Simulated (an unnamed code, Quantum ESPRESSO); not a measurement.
# Screening and band shifts of 1T-BiTeBr, 1 layer, part 3 of 6

Wanted: polarisability and gap of 1T-BiTeBr, 1 layer against a perpendicular field.

Quantum ESPRESSO 7.5; plane-wave DFT, PBE, GBRV ultrasoft pseudopotentials; geometry and cross-check by the unnamed code with PAW datasets.

So far. Step 3 (Ground state: no field): The run needed 13 iterations to bring the estimated error under 1e-09 Ry; the largest force on any atom, held or free, is 0.01 eV/Å. Step 4 (Potential by pp.x): The vacuum is flat to 0.1 meV/Å, so its level is well defined. Inside the slab the curve depends on the local part of the pseudopotentials; only the vacuum level has a meaning of its own.

## 5. Band structure: no field

A bands run reads the converged density and follows the path given under K_POINTS.

f0.bands.in

```
&control
  prefix = 'f0.bands'
  outdir = './out'
  pseudo_dir = './pseudo'
  calculation = 'bands'
  tefield = .true.
  dipfield = .true.
/
&system
  ibrav = 0
  nat = 3
  ntyp = 3
  ecutwfc = 40
  ecutrho = 200
  occupations = 'smearing'
  smearing = 'fd'
  degauss = 0.004
  edir = 3
  emaxpos = 0.97
  eopreg = 0.04
  eamp = 0.0
  nbnd = 20
/
&electrons
  conv_thr = 1e-07
  mixing_beta = 0.4
  electron_maxstep = 120
  mixing_mode = 'local-TF'
/
ATOMIC_SPECIES
  Br  79.9040  br_pbe_v1.4.uspp.F.UPF
  Bi  208.9804  bi_pbe_v1.uspp.F.UPF
  Te  127.6000  te_pbe_v1.uspp.F.UPF
CELL_PARAMETERS angstrom
  4.34695103875185 0.00000000000000 -0.00000000000000
  -2.17347551937593 3.76457002856626 -0.00000000000000
  -0.00000000000000 -0.00000000000000 20.11082310010000
ATOMIC_POSITIONS crystal
  Br  0.666666666667 0.333333333333 0.409324914562
  Bi  0.000000000000 -0.000000000000 0.499624235089
  Te  0.333333333333 0.666666666667 0.586511712049
K_POINTS crystal_b
4
  0.0000000000 0.0000000000 0.0000000000 14
  0.5000000000 0.0000000000 0.0000000000 14
  0.3333333333 0.3333333333 0.0000000000 14
  0.0000000000 0.0000000000 0.0000000000 1
```

The run is started by

```bash
$ cp -r out/f0.save out/f0.bands.save
$ cp out/f0.xml out/f0.bands.xml
$ OMP_NUM_THREADS=1 mpirun -n 4 pw.x -nk 4 -in f0.bands.in > f0.bands.out
```

What it wrote:

```text
[banner, memory and clock lines left out]
Program PWSCF v.7.5 starts

          URL

     Presently no symmetry can be used with electric field

     Atomic positions and unit cell read from directory:
     ./out/f0.bands.save/

     G-vector sticks info

     bravais-lattice index     =            0
     lattice parameter (alat)  =       8.2145  a.u.
     unit-cell volume          =    2220.8876 (a.u.)^3
     number of atoms/cell      =            3
     number of atomic types    =            3
     number of electrons       =        28.00
     number of Kohn-Sham states=           20
     kinetic-energy cutoff     =      40.0000  Ry
     charge density cutoff     =     200.0000  Ry
     Exchange-correlation= SLA  PW   PBE  PBE
                           (   1   4   3   4   0   0   0)

     celldm(1)=   8.214547  celldm(2)=   0.000000  celldm(3)=   0.000000
     celldm(4)=   0.000000  celldm(5)=   0.000000  celldm(6)=   0.000000

     crystal axes: (cart. coord. in units of alat)
               a(1) = (   1.000000   0.000000  -0.000000 )
               a(2) = (  -0.500000   0.866025  -0.000000 )
               a(3) = (  -0.000000  -0.000000   4.626420 )

     reciprocal axes: (cart. coord. in units 2 pi/alat)
               b(1) = (  1.000000  0.577350  0.000000 )
               b(2) = (  0.000000  1.154701  0.000000 )
               b(3) = (  0.000000  0.000000  0.216150 )

     PseudoPot. # 1 for Br read from file:
     ./pseudo/br_pbe_v1.4.uspp.F.UPF
     Pseudo is Ultrasoft + core correction, Zval =  7.0
     Generated by new atomic code, or converted to UPF format
     Using radial grid of  879 points,  6 beta functions with:
                l(1) =   0
                l(2) =   0
                l(3) =   1
                l(4) =   1
                l(5) =   2
                l(6) =   2
     Q(r) pseudized with  8 coefficients,  rinner =    1.100   1.100   1.100
                                                       1.100   1.100

     PseudoPot. # 2 for Bi read from file:
     ./pseudo/bi_pbe_v1.uspp.F.UPF
     Pseudo is Ultrasoft + core correction, Zval = 15.0
     Generated by new atomic code, or converted to UPF format
     Using radial grid of  899 points,  6 beta functions with:
                l(1) =   0
                l(2) =   0
                l(3) =   1
                l(4) =   1
                l(5) =   2
                l(6) =   2
     Q(r) pseudized with  6 coefficients,  rinner =    1.000   1.000   1.000
                                                       1.000   1.000

     PseudoPot. # 3 for Te read from file:
     ./pseudo/te_pbe_v1.uspp.F.UPF
     Pseudo is Ultrasoft + core correction, Zval =  6.0
     Generated by new atomic code, or converted to UPF format
     Using radial grid of  891 points,  5 beta functions with:
                l(1) =   0
                l(2) =   0
                l(3) =   1
                l(4) =   1
                l(5) =   2
     Q(r) pseudized with  6 coefficients,  rinner =    1.800   1.800   1.800
                                                       1.800   1.800

     atomic species   valence    mass     pseudopotential
     Br                7.00    79.90400     Br( 1.00)
     Bi               15.00   208.98040     Bi( 1.00)
     Te                6.00   127.60000     Te( 1.00)

     No symmetry found

   Cartesian axes

     site n.     atom                  positions (alat units)
         1        Br     tau(   1) = (   0.5000000   0.2886751   1.8937091  )
         2        Bi     tau(   2) = (   0.0000000   0.0000000   2.3114718  )
         3        Te     tau(   3) = (  -0.0000000   0.5773503   2.7134498  )

     number of k points=    43  Fermi-Dirac smearing, width (Ry)=  0.0040
                       cart. coord. in units 2pi/alat
        k(    1) = (   0.0000000   0.0000000   0.0000000), wk =   0.0465116
        k(    2) = (   0.0357143   0.0206197   0.0000000), wk =   0.0465116
        k(    3) = (   0.0714286   0.0412393   0.0000000), wk =   0.0465116
        k(    4) = (   0.1071429   0.0618590   0.0000000), wk =   0.0465116
        k(    5) = (   0.1428571   0.0824786   0.0000000), wk =   0.0465116
        k(    6) = (   0.1785714   0.1030983   0.0000000), wk =   0.0465116
        k(    7) = (   0.2142857   0.1237179   0.0000000), wk =   0.0465116
        k(    8) = (   0.2500000   0.1443376   0.0000000), wk =   0.0465116
        k(    9) = (   0.2857143   0.1649572   0.0000000), wk =   0.0465116
        k(   10) = (   0.3214286   0.1855769   0.0000000), wk =   0.0465116
        k(   11) = (   0.3571429   0.2061965   0.0000000), wk =   0.0465116
        k(   12) = (   0.3928571   0.2268162   0.0000000), wk =   0.0465116
        k(   13) = (   0.4285714   0.2474358   0.0000000), wk =   0.0465116
        k(   14) = (   0.4642857   0.2680555   0.0000000), wk =   0.0465116
        k(   15) = (   0.5000000   0.2886751   0.0000000), wk =   0.0465116
        k(   16) = (   0.4880952   0.3092948   0.0000000), wk =   0.0465116
        k(   17) = (   0.4761905   0.3299144   0.0000000), wk =   0.0465116
        k(   18) = (   0.4642857   0.3505341   0.0000000), wk =   0.0465116
        k(   19) = (   0.4523810   0.3711537   0.0000000), wk =   0.0465116
        k(   20) = (   0.4404762   0.3917734   0.0000000), wk =   0.0465116
        k(   21) = (   0.4285714   0.4123930   0.0000000), wk =   0.0465116
        k(   22) = (   0.4166667   0.4330127   0.0000000), wk =   0.0465116
        k(   23) = (   0.4047619   0.4536324   0.0000000), wk =   0.0465116
        k(   24) = (   0.3928571   0.4742520   0.0000000), wk =   0.0465116
        k(   25) = (   0.3809524   0.4948717   0.0000000), wk =   0.0465116
        k(   26) = (   0.3690476   0.5154913   0.0000000), wk =   0.0465116
        k(   27) = (   0.3571429   0.5361110   0.0000000), wk =   0.0465116
        k(   28) = (   0.3452381   0.5567306   0.0000000), wk =   0.0465116
        k(   29) = (   0.3333333   0.5773503   0.0000000), wk =   0.0465116
        k(   30) = (   0.3095238   0.5361110   0.0000000), wk =   0.0465116
        k(   31) = (   0.2857143   0.4948717   0.0000000), wk =   0.0465116
        k(   32) = (   0.2619048   0.4536324   0.0000000), wk =   0.0465116
        k(   33) = (   0.2380952   0.4123930   0.0000000), wk =   0.0465116
        k(   34) = (   0.2142857   0.3711537   0.0000000), wk =   0.0465116
        k(   35) = (   0.1904762   0.3299144   0.0000000), wk =   0.0465116
        k(   36) = (   0.1666667   0.2886751   0.0000000), wk =   0.0465116
        k(   37) = (   0.1428571   0.2474358   0.0000000), wk =   0.0465116
        k(   38) = (   0.1190476   0.2061965   0.0000000), wk =   0.0465116
[...]
-24.9807 -24.9698 -24.9644 -24.9596 -24.9590 -16.2996 -13.2685 -11.5409
    -6.0969  -4.9569  -4.8868  -3.6911  -3.3216  -3.2990  -0.1268   0.8492
     1.0640   2.9595   4.2227   4.7876

          k = 0.4286 0.2474 0.0000 (  9510 PWs)   bands (ev):

   -24.9814 -24.9702 -24.9645 -24.9590 -24.9581 -16.2775 -13.1638 -11.6635
    -6.1831  -4.9807  -4.9299  -3.7178  -3.3473  -3.3444  -0.1002   0.8749
     1.0525   2.8991   4.4802   5.0466

          k = 0.4643 0.2681 0.0000 (  9512 PWs)   bands (ev):

   -24.9819 -24.9704 -24.9646 -24.9586 -24.9576 -16.2637 -13.0887 -11.7504
    -6.2350  -4.9927  -4.9562  -3.7429  -3.3698  -3.3584  -0.0857   0.8893
     1.0437   2.8597   4.7518   5.2452

          k = 0.5000 0.2887 0.0000 (  9514 PWs)   bands (ev):

   -24.9820 -24.9705 -24.9646 -24.9585 -24.9574 -16.2590 -13.0607 -11.7824
    -6.2523  -4.9962  -4.9650  -3.7531  -3.3761  -3.3630  -0.0812   0.8939
     1.0405   2.8461   4.9851   5.0772

          k = 0.4881 0.3093 0.0000 (  9510 PWs)   bands (ev):

   -24.9819 -24.9705 -24.9646 -24.9585 -24.9574 -16.2585 -13.0577 -11.7854
    -6.2493  -5.0134  -4.9648  -3.7503  -3.3892  -3.3498  -0.0614   0.8769
     1.0513   2.8554   4.9892   5.0819

          k = 0.4762 0.3299 0.0000 (  9502 PWs)   bands (ev):

   -24.9817 -24.9704 -24.9647 -24.9585 -24.9576 -16.2572 -13.0485 -11.7942
    -6.2404  -5.0572  -4.9698  -3.7435  -3.4162  -3.3220  -0.0037   0.8354
     1.0745   2.8835   5.0005   5.0956

          k = 0.4643 0.3505 0.0000 (  9506 PWs)   bands (ev):

   -24.9813 -24.9702 -24.9650 -24.9586 -24.9578 -16.2549 -13.0333 -11.8090
    -6.2256  -5.1203  -4.9825  -3.7365  -3.4525  -3.2823   0.0877   0.7817
     1.1005   2.9304   5.0163   5.1172

          k = 0.4524 0.3712 0.0000 (  9494 PWs)   bands (ev):

   -24.9807 -24.9699 -24.9653 -24.9586 -24.9581 -16.2519 -13.0122 -11.8295
    -6.2050  -5.1966  -5.0031  -3.7335  -3.4915  -3.2348   0.2061   0.7224
     1.1257   2.9962   5.0342   5.1435

          k = 0.4405 0.3918 0.0000 (  9506 PWs)   bands (ev):

   -24.9801 -24.9696 -24.9657 -24.9587 -24.9586 -16.2483 -12.9853 -11.8559
    -6.1791  -5.2799  -5.0322  -3.7391  -3.5245  -3.1850   0.3434   0.6624
     1.1497   3.0815   5.0518   5.1695

          k = 0.4286 0.4124 0.0000 (  9490 PWs)   bands (ev):

   -24.9793 -24.9692 -24.9662 -24.9590 -24.9588 -16.2441 -12.9530 -11.8878
    -6.1481  -5.3648  -5.0703  -3.7554  -3.5446  -3.1382   0.4880   0.6085
     1.1723   3.1867   5.0663   5.1891

          k = 0.4167 0.4330 0.0000 (  9496 PWs)   bands (ev):

   -24.9785 -24.9688 -24.9667 -24.9596 -24.9590 -16.2396 -12.9156 -11.9250
    -6.1128  -5.4467  -5.1175  -3.7789  -3.5511  -3.0986   0.5395   0.6554
     1.1940   3.3126   5.0736   5.1982

          k = 0.4048 0.4536 0.0000 (  9502 PWs)   bands (ev):

   -24.9776 -24.9683 -24.9673 -24.9602 -24.9591 -16.2349 -12.8736 -11.9671
    -6.0741  -5.5216  -5.1732  -3.8032  -3.5484  -3.0688   0.4985   0.7957
     1.2153   3.4599   5.0679   5.1970

          k = 0.3929 0.4743 0.0000 (  9496 PWs)   bands (ev):

   -24.9766 -24.9683 -24.9673 -24.9608 -24.9593 -16.2303 -12.8278 -12.0133
    -6.0339  -5.5855  -5.2358  -3.8230  -3.5407  -3.0499   0.4624   0.9245
     1.2370   3.6289   5.0452   5.1890

          k = 0.3810 0.4949 0.0000 (  9498 PWs)   bands (ev):

   -24.9757 -24.9689 -24.9668 -24.9615 -24.9594 -16.2260 -12.7796 -12.0621
    -5.9953  -5.6340  -5.3031  -3.8363  -3.5313  -3.0410   0.4349   1.0298
     1.2606   3.8182   5.0069   5.1747

          k = 0.3690 0.5155 0.0000 (  9490 PWs)   bands (ev):

   -24.9749 -24.9696 -24.9660 -24.9621 -24.9596 -16.2222 -12.7311 -12.1114
    -5.9633  -5.6616  -5.3722  -3.8431  -3.5223  -3.0400   0.4160   1.1045
     1.2877   4.0227   4.9583   5.1523

          k = 0.3571 0.5361 0.0000 (  9502 PWs)   bands (ev):

   -24.9741 -24.9703 -24.9653 -24.9628 -24.9597 -16.2192 -12.6863 -12.1570
    -5.9433  -5.6630  -5.4396  -3.8450  -3.5154  -3.0438   0.4047   1.1485
     1.3156   4.2283   4.9105   5.1184

          k = 0.3452 0.5567 0.0000 (  9496 PWs)   bands (ev):

   -24.9735 -24.9709 -24.9646 -24.9634 -24.9599 -16.2172 -12.6520 -12.1919
    -5.9360  -5.6410  -5.4997  -3.8442  -3.5114  -3.0484   0.3992   1.1693
     1.3364   4.3948   4.8961   5.0639

          k = 0.3333 0.5774 0.0000 (  9492 PWs)   bands (ev):

   -24.9732 -24.9711 -24.9640 -24.9639 -24.9599 -16.2165 -12.6384 -12.2058
    -5.9351  -5.6203  -5.5318  -3.8433  -3.5103  -3.0506   0.3978   1.1750
     1.3439   4.4548   4.9439   4.9975

          k = 0.3095 0.5361 0.0000 (  9490 PWs)   bands (ev):

   -24.9739 -24.9704 -24.9650 -24.9631 -24.9596 -16.2198 -12.6948 -12.1478
    -5.9305  -5.6793  -5.4337  -3.8514  -3.5107  -3.0392   0.3999   1.1572
     1.3165   4.3398   4.7209   5.1027

          k = 0.2857 0.4949 0.0000 (  9480 PWs)   bands (ev):

   -24.9749 -24.9693 -24.9659 -24.9631 -24.9589 -16.2304 -12.8259 -12.0109
    -5.9117  -5.7196  -5.2800  -3.8779  -3.5025  -3.0058   0.3987   1.1073
     1.2516   4.1455   4.4892   4.9857

          k = 0.2619 0.4536 0.0000 (  9480 PWs)   bands (ev):

   -24.9757 -24.9684 -24.9666 -24.9635 -24.9583 -16.2492 -12.9842 -11.8412
    -5.8802  -5.7011  -5.1139  -3.9075  -3.4853  -2.9577   0.3861   1.0203
     1.1806   3.9271   4.3431   4.7581

          k = 0.2381 0.4124 0.0000 (  9470 PWs)   bands (ev):

   -24.9762 -24.9677 -24.9669 -24.9640 -24.9581 -16.2764 -13.1494 -11.6588
    -5.8249  -5.6338  -4.9457  -3.9149  -3.4689  -2.9023   0.3573   0.8940
     1.1243   3.7155   4.2822   4.4918

          k = 0.2143 0.3712 0.0000 (  9470 PWs)   bands (ev):

   -24.9762 -24.9676 -24.9668 -24.9644 -24.9585 -16.3111 -13.3122 -11.4741
    -5.7295  -5.5381  -4.7828  -3.8821  -3.4604  -2.8447   0.3084   0.7400
     1.0825   3.5358   4.2262   4.2826

          k = 0.1905 0.3299 0.0000 (  9468 PWs)   bands (ev):

   -24.9760 -24.9675 -24.9670 -24.9643 -24.9594 -16.3519 -13.4669 -11.2950
    -5.5870  -5.4245  -4.6316  -3.8049  -3.4589  -2.7880   0.2369   0.5696
     1.0460   3.3938   3.9935   4.2760

          k = 0.1667 0.2887 0.0000 (  9490 PWs)   bands (ev):

   -24.9756 -24.9676 -24.9671 -24.9640 -24.9608 -16.3966 -13.6096 -11.1279
    -5.3990  -5.2929  -4.4975  -3.6999  -3.4494  -2.7346   0.1432   0.3923
     0.9954   3.2766   3.8209   4.1215

          k = 0.1429 0.2474 0.0000 (  9482 PWs)   bands (ev):

   -24.9751 -24.9683 -24.9664 -24.9637 -24.9623 -16.4426 -13.7375 -10.9782
    -5.1862  -5.1253  -4.3845  -3.6189  -3.3880  -2.6881   0.0309   0.2201
     0.9006   3.1585   3.7333   3.9413

          k = 0.1190 0.2062 0.0000 (  9481 PWs)   bands (ev):

   -24.9746 -24.9691 -24.9656 -24.9644 -24.9629 -16.4872 -13.8486 -10.8497
    -4.9979  -4.8812  -4.2944  -3.5874  -3.2583  -2.6548  -0.0987   0.0708
     0.7359   3.0298   3.6675   3.8750

          k = 0.0952 0.1650 0.0000 (  9495 PWs)   bands (ev):

   -24.9740 -24.9700 -24.9661 -24.9645 -24.9627 -16.5278 -13.9414 -10.7449
    -4.8074  -4.6125  -4.2273  -3.5515  -3.1168  -2.6452  -0.2504  -0.0363
     0.5069   2.9022   3.5582   3.9198

          k = 0.0714 0.1237 0.0000 (  9491 PWs)   bands (ev):

   -24.9736 -24.9711 -24.9674 -24.9635 -24.9624 -16.5620 -14.0146 -10.6644
    -4.6089  -4.3753  -4.1811  -3.4617  -2.9995  -2.6713  -0.4425  -0.0877
     0.2665   2.7872   3.4595   3.8269

          k = 0.0476 0.0825 0.0000 (  9505 PWs)   bands (ev):

   -24.9733 -24.9720 -24.9682 -24.9628 -24.9623 -16.5879 -14.0675 -10.6080
    -4.4213  -4.2163  -4.1513  -3.2941  -2.9179  -2.7345  -0.6888  -0.0850
     0.0865   2.6929   3.3797   3.7017

          k = 0.0238 0.0412 0.0000 (  9495 PWs)   bands (ev):

   -24.9730 -24.9727 -24.9686 -24.9623 -24.9622 -16.6040 -14.0995 -10.5747
    -4.2819  -4.1391  -4.1303  -3.0982  -2.8723  -2.8125  -0.9287  -0.0557
    -0.0102   2.6285   3.3217   3.6140

          k = 0.0000 0.0000 0.0000 (  9527 PWs)   bands (ev):

   -24.9730 -24.9730 -24.9688 -24.9622 -24.9622 -16.6095 -14.1102 -10.5637
    -4.2326  -4.1178  -4.1178  -2.9966  -2.8584  -2.8584  -1.0340  -0.0396
    -0.0396   2.6051   3.2991   3.5834

     XML data file, pseudopotentials, collected wavefunctions

[key lines of the parts left out:]
Dipole field          0.0008 Ry au,
```

Hardware: 4 MPI ranks of Arm Neoverse V2, shared host.

This step gave:

```
valence top, on the run's zero : -2.645 eV
gap by band count              : 1.611 eV
```

Band numbers count within the set of bands kept for display. Electronic bands along the path, in eV, zero at the highest filled level of the SCF mesh; v1 is the highest filled band, c1 the lowest empty one:

```
  point     v4     v3     v2     v1    c1    c2    c3    c4
      Γ  -1.44  -0.32  -0.18  -0.18  1.64  2.63  2.63  5.28
halfway  -1.91  -1.01  -0.48  -0.18  2.32  3.27  3.57  5.79
      M  -2.29  -1.08  -0.70  -0.69  2.59  3.57  3.71  5.52
halfway  -2.44  -1.10  -0.88  -0.42  3.21  3.33  3.87  5.99
      K  -2.86  -1.17  -0.84  -0.38  3.07  3.85  4.02  7.13
halfway  -1.82  -1.03  -0.78  -0.06  2.82  3.07  3.67  5.95
      Γ  -1.44  -0.32  -0.18  -0.18  1.64  2.63  2.63  5.28
```

Along this path the valence top lies between K and Γ and the conduction bottom at Γ.

## 6. Self-consistent run: field 0.1 V/Å

eamp is the field in Hartree atomic units (1 a.u. = 51.42 V/Å). With dipfield on, it is the field in the vacuum beside an isolated sheet. The run starts from the density of the one before.

f1.in

```
&control
  prefix = 'f1'
  outdir = './out'
  pseudo_dir = './pseudo'
  calculation = 'scf'
  tprnfor = .true.
  tefield = .true.
  dipfield = .true.
/
&system
  ibrav = 0
  nat = 3
  ntyp = 3
  ecutwfc = 40
  ecutrho = 200
  occupations = 'smearing'
  smearing = 'fd'
  degauss = 0.004
  edir = 3
  emaxpos = 0.97
  eopreg = 0.04
  eamp = 0.00194469
/
&electrons
  conv_thr = 1e-09
  mixing_beta = 0.4
  electron_maxstep = 120
  mixing_mode = 'plain'
  startingpot = 'file'
/
ATOMIC_SPECIES
  Br  79.9040  br_pbe_v1.4.uspp.F.UPF
  Bi  208.9804  bi_pbe_v1.uspp.F.UPF
  Te  127.6000  te_pbe_v1.uspp.F.UPF
CELL_PARAMETERS angstrom
  4.34695103875185 0.00000000000000 -0.00000000000000
  -2.17347551937593 3.76457002856626 -0.00000000000000
  -0.00000000000000 -0.00000000000000 20.11082310010000
ATOMIC_POSITIONS crystal
  Br  0.666666666667 0.333333333333 0.409324914562
  Bi  0.000000000000 -0.000000000000 0.499624235089
  Te  0.333333333333 0.666666666667 0.586511712049
K_POINTS automatic
  6 6 1 0 0 0
```

The run is started by

```bash
$ cp -r out/f0.save out/f1.save
$ OMP_NUM_THREADS=1 mpirun -n 4 pw.x -nk 2 -in f1.in > f1.out
```

What it wrote:

```text
[banner, memory and clock lines left out]
Program PWSCF v.7.5 starts
[...]
number of electrons       =        28.00
     number of Kohn-Sham states=           18
     kinetic-energy cutoff     =      40.0000  Ry
     charge density cutoff     =     200.0000  Ry
[...]
number of k points=    20  Fermi-Dirac smearing, width (Ry)=  0.0040
[...]
Dense  grid:   106101 G-vectors     FFT dimensions: (  40,  40, 180)
[...]
The initial density is read from file :
[...]
negative rho (up, down):  4.623E-02 0.000E+00
[...]
Starting wfcs are   17 randomized atomic wfcs +    1 random wfcs
[...]
negative rho (up, down):  4.631E-02 0.000E+00
[...]
estimated scf accuracy    <       0.01575637 Ry
[...]
negative rho (up, down):  4.624E-02 0.000E+00
[...]
estimated scf accuracy    <       0.16731377 Ry
[...]
negative rho (up, down):  4.624E-02 0.000E+00
[...]
estimated scf accuracy    <       0.00004937 Ry
[...]
negative rho (up, down):  4.624E-02 0.000E+00
[...]
estimated scf accuracy    <       0.00000589 Ry
[...]
negative rho (up, down):  4.624E-02 0.000E+00
[...]
estimated scf accuracy    <       0.00000027 Ry
[...]
negative rho (up, down):  4.624E-02 0.000E+00
[...]
estimated scf accuracy    <       0.00000005 Ry
[...]
negative rho (up, down):  4.624E-02 0.000E+00
[...]
estimated scf accuracy    <          9.0E-09 Ry
[...]
negative rho (up, down):  4.624E-02 0.000E+00
[...]
estimated scf accuracy    <          1.0E-09 Ry
[...]
negative rho (up, down):  4.624E-02 0.000E+00
[...]
Computed dipole along edir(3) :
        Dipole                0.2288 Ry au,          0.5816 Debye
        Dipole field          0.0013 Ry au,
        E field amplitude [Ha a.u.]:  1.9447E-03
        Potential amp.        0.0474 Ry
        Total length         36.4838 bohr
[...]
the Fermi energy is    -1.7686 ev
!    total energy              =    -258.72895037 Ry
     estimated scf accuracy    <          2.0E-10 Ry
     smearing contrib. (-TS)   =      -0.00000001 Ry
     internal energy E=F+TS    =    -258.72895036 Ry
[...]
one-electron contribution =    -697.10690844 Ry
     hartree contribution      =     354.06427555 Ry
     xc contribution           =    -105.11569883 Ry
     ewald contribution        =     189.42997506 Ry
     electric field correction =      -0.00059370 Ry
     convergence has been achieved in   9 iterations
     negative rho (up, down):  4.624E-02 0.000E+00
[...]
Total force =     0.001181     Total SCF correction =     0.000071
[...]
```

Numbers from this step:

```
free energy                          : -3520.1867 eV
Fermi energy                         : -1.769 eV
dipole along the normal              : 0.1211 e·Å
valence top, on the run's zero       : -2.643 eV
conduction bottom, on the run's zero : -1.008 eV
gap by band count                    : 1.635 eV
```

The dipole goes from 0.0710 to 0.1211 e Å, 0.5009 e Å per V/Å.

## 7. Electrostatic potential

f1.pot.in

```
&inputpp
  prefix = 'f1'
  outdir = './out'
  filplot = 'f1.pot.dat'
  plot_num = 11
/
```

The run is started by

```bash
$ OMP_NUM_THREADS=1 mpirun -n 4 pp.x -in f1.pot.in > f1.pot.out
```

Read from the output:

* slope of the potential above: 0.1001 eV/Å
* upper vacuum line continued to the top atoms, over the valence top: 5.706 eV
* slope of the potential below: 0.1000 eV/Å
* lower vacuum line continued to the bottom atoms, over the valence top: 6.689 eV

The slope in the vacuum is 0.100 eV/Å for an applied 0.10 V/Å, as it should be.

(Continued in part 4 of 6.)

[Logs are printed without paths, hosts, clocks, repeated set-up lines and the standing remarks that a program may print on its own settings, such as how far it seeks lower states.]

[Hosts, paths, dates, database ids (printed as entryN), source tags and the programs' standing remarks are cut or masked in the printed files.]

[Maps of the electrostatic potential energy from the unnamed code leave out the sawtooth potential of an applied field or a dipole correction, so their vacuum need not be flat; planar profiles and work functions include it.]
